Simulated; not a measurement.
# 2H-WSSe bilayer (AA) in a perpendicular field, part 2 of 2

Wanted: the out-of-plane response of the 2H-WSSe bilayer (AA). A positive field points along +c.

Plane-wave DFT, PBE-D3(BJ), built-in PAW (set soft_1); PAW set soft_1 (the session's first sound run).

So far. Step 10 (With spin-orbit coupling, k-mesh 12×12×1): The gap is 0.77 eV, with the valence edge 5.54 eV and the conduction edge 4.77 eV under the upper vacuum level. Step 11 (With spin-orbit coupling, k-mesh 12×12×1, field 0.3 V/Å): The dipole is 0.0910 e·Å, and the gap 0.366 eV.

**12. Spin splitting near the zone centre**

This step: plane-wave DFT, PBE, fully relativistic PAW with spin-orbit coupling; spin splitting near the zone centre; PAW set soft_1.

Levels that meet at the zone centre are followed outwards; a split that grows in proportion to k gives the Rashba parameter as ΔE/2k.

Numbers from this step:

* largest split over 2k that stays linear in k: 0.5590 eV Å

Groups of levels that meet at the zone centre and whose split, tested at two k, grows in proportion to k or stays under 1 meV; groups that fail this test are left out. Spin splitting, by row:

```csv
level at the first point (eV from the Fermi level),states,split at k = 0.034 1/A (eV),split over 2k (eV Å)
-1.73,2,0.0378,0.559
-0.4066,2,0.008,0.1183
1.728,2,0.007,0.1035
```

**13. Varying the input**

This step: plane-wave DFT, PBE-D3(BJ), built-in PAW (set soft_1).

A run with a changed input: it repeats the earlier run at 0.05 V/Å with scf.mixing.algorithm to broyden, scf.mixing.beta to 0.5, scf.mixing.ndim to 16, scf.occupations.method from fermi_dirac to gaussian, scf.occupations.width from 0.02585 to 0.005 and crystal.symmetry to detect: false.

input.yaml

```yaml
crystal:
  lattice:
    - [3.218599314, 0.0, 0.0]
    - [-1.609299657, 2.7873887705, 0.0]
    - [0.0, 0.0, 28.0973920595]
  atoms:
    - { symbol: Se, position: [0.3333333333, 0.6666666667, 0.3203144257] }
    - { symbol: W, position: [0.0, 0.0, 0.3814979486] }
    - { symbol: S, position: [0.3333333333, 0.6666666667, 0.4363509202] }
    - { symbol: Se, position: [0.3333333333, 0.6666666667, 0.5635912833] }
    - { symbol: W, position: [0.0, 0.0, 0.6247475673] }
    - { symbol: S, position: [0.3333333333, 0.6666666667, 0.6796855743] }
  symmetry: { detect: false }
kpoints:
  mp_grid: { grid: [18, 18, 1] }
  band_path:
    path: [[0, 0, 0], [0.5, 0, 0], [0.33333333, 0.33333333, 0], [0, 0, 0]]
    npoints: 16
hamiltonian:
  xc: pbe
  dispersion: d3bj
  pseudopotentials: { kind: paw, paw: { folder: soft_1 } }
scf:
  occupations: { method: gaussian, width: 0.005 }
  convergence: { dr2_threshold: 1.0e-10 }
  mixing: { algorithm: broyden, beta: 0.5, ndim: 16 }
efield:
  axis: 3
  dipole_correction: true
  ramp_position: 0.97
  ramp_width: 0.06
  amplitude: 0.05
output:
  write_potential: true
  write_density: true
  volumetric_format: npy
```

Command:

```sh
$ dft run input.yaml --threads 4 --pin off --max-ram 6144MiB --backend cpu --events-out ev --progress --plain --runs-dir out
```

Elapsed: 2.5 min, on 4 threads of Intel Xeon Platinum 8259CL at 2.50GHz (Skylake/Cascade Lake), shared host; peak memory 2 GiB.

Numbers from this step:

```
gap on the k-mesh                  : 1.026 eV
dipole along the normal            : -0.04343 e·Å
gap along the path                 : 1.026 eV
smallest direct gap along the path : 1.076 eV
gap, the smaller of path and mesh  : 1.026 eV
```

The electronic bands at the labelled points (eV, zero at the Fermi level of the run, which the smearing sets inside the gap):

```csv
point,band 33,band 34,band 35,band 36,band 37,band 38,band 39,band 40
Γ,-1.72,-1.72,-1.32,-0.57,1.72,1.72,1.96,1.96
halfway,-2.36,-2.06,-1.95,-1.35,0.76,1.29,1.48,2.02
M,-2.21,-2.13,-1.46,-1.42,1.50,1.77,2.25,2.42
halfway,-3.19,-2.65,-1.62,-0.87,1.17,1.91,2.07,2.34
K,-3.66,-2.84,-1.26,-0.51,0.56,1.32,1.76,2.53
halfway,-2.56,-2.10,-1.79,-1.22,0.51,1.24,1.38,1.77
Γ,-1.72,-1.72,-1.32,-0.57,1.72,1.72,1.96,1.96
```

```csv
quantity,this run,earlier run,difference
dipole along the normal (e·Å),-0.04343,-0.04343,2.0e-6
gap along the path (eV),1.026,1.026,2.0e-6
smallest direct gap along the path (eV),1.076,1.076,3.0e-6
gap on the k-mesh (eV),1.026,1.026,2.8e-6
```

Nothing in the table moves by 0.01 in its unit (for the dipole 0.5 % and 5e-5 e·Å). The run took 25 SCF cycles against 16.

On this path the gap is indirect, 1.03 eV, with the valence top at K and the conduction bottom between K and Γ. The least direct gap is 1.08 eV.

**14. Varying the input: accuracy = "high" and scf.lower_state_search = "off"**

Another changed input: it repeats the earlier run at 0.05 V/Å with accuracy to high and scf.lower_state_search to off.

input.yaml, as its differences from that of step 13:

```diff
@@ -12,3 +12,2 @@
     - { symbol: S, position: [0.3333333333, 0.6666666667, 0.6796855743] }
-  symmetry: { detect: false }
 kpoints:
@@ -23,5 +22,5 @@
 scf:
-  occupations: { method: gaussian, width: 0.005 }
+  occupations: { method: fermi_dirac, width: 0.02585 }
   convergence: { dr2_threshold: 1.0e-10 }
-  mixing: { algorithm: broyden, beta: 0.5, ndim: 16 }
+  lower_state_search: "off"
 efield:
@@ -36 +35,2 @@
   volumetric_format: npy
+accuracy: high
```

Run time: 31 s. Hardware: 4 threads; peak memory 0.86 GiB; 2 min of CPU time.

Electronic bands along the path, in eV, zero at the Fermi level of the run, which the smearing sets inside the gap:

```csv
point,band 33,band 34,band 35,band 36,band 37,band 38,band 39,band 40
Γ,-1.70,-1.70,-1.30,-0.56,1.73,1.73,1.98,1.98
halfway,-2.35,-2.04,-1.93,-1.34,0.77,1.30,1.49,2.04
M,-2.20,-2.12,-1.45,-1.41,1.51,1.78,2.26,2.44
halfway,-3.18,-2.64,-1.60,-0.85,1.19,1.93,2.09,2.36
K,-3.65,-2.82,-1.25,-0.50,0.58,1.33,1.77,2.55
halfway,-2.54,-2.08,-1.77,-1.20,0.53,1.26,1.39,1.79
Γ,-1.70,-1.70,-1.30,-0.56,1.73,1.73,1.98,1.98
```

```csv
quantity,this run,earlier run,difference
dipole along the normal (e·Å),-0.04343,-0.04343,3.2e-6
gap along the path (eV),1.026,1.026,8.9e-5
smallest direct gap along the path (eV),1.076,1.076,8.5e-5
gap on the k-mesh (eV),1.026,1.026,8.9e-5
```

Nothing in the table moves by 0.01 in its unit (for the dipole 0.5 % and 5e-5 e·Å).

**15. What came out**

| Quantity | Value |
| --- | --- |
| gap without field | 1.09 eV |
| ionisation energy, upper face | 5.77 eV |
| electron affinity, upper face | 4.67 eV |
| step between the vacuum levels | 1.42 eV |
| equivalent conductor thickness, atoms held | 10.8 Å |
| largest split over 2k that stays linear in k at 0.3 V/Å | 0.559 eV Å |

**Reading.** The induced dipole equals that of a perfect conductor 10.82 Å thick, while the outer atoms lie 10.10 Å apart; an out-of-plane ε follows only once a thickness t is chosen, by 1 − 1/ε = 10.82 Å / t. The two faces differ: the vacuum level above lies 1.42 eV higher than the one below. The gap goes from 1.09 eV to 0.69 eV at 0.3 V/Å. With the field reversed the gap is 1.16 eV at -0.05 V/Å. Semilocal functionals give gaps that are too small, and excitons are not included. The field series itself is without spin-orbit coupling.

[Logs are printed without paths, hosts, clocks, repeated set-up lines and the standing remarks that a program may print on its own settings, such as how far it seeks lower states.]

[Hosts, paths, dates, database ids (printed as entryN), source tags and the programs' standing remarks are cut or masked in the printed files.]

[Maps of the electrostatic potential energy from the program leave out the sawtooth potential of an applied field or a dipole correction, so their vacuum need not be flat; planar profiles and work functions include it.]
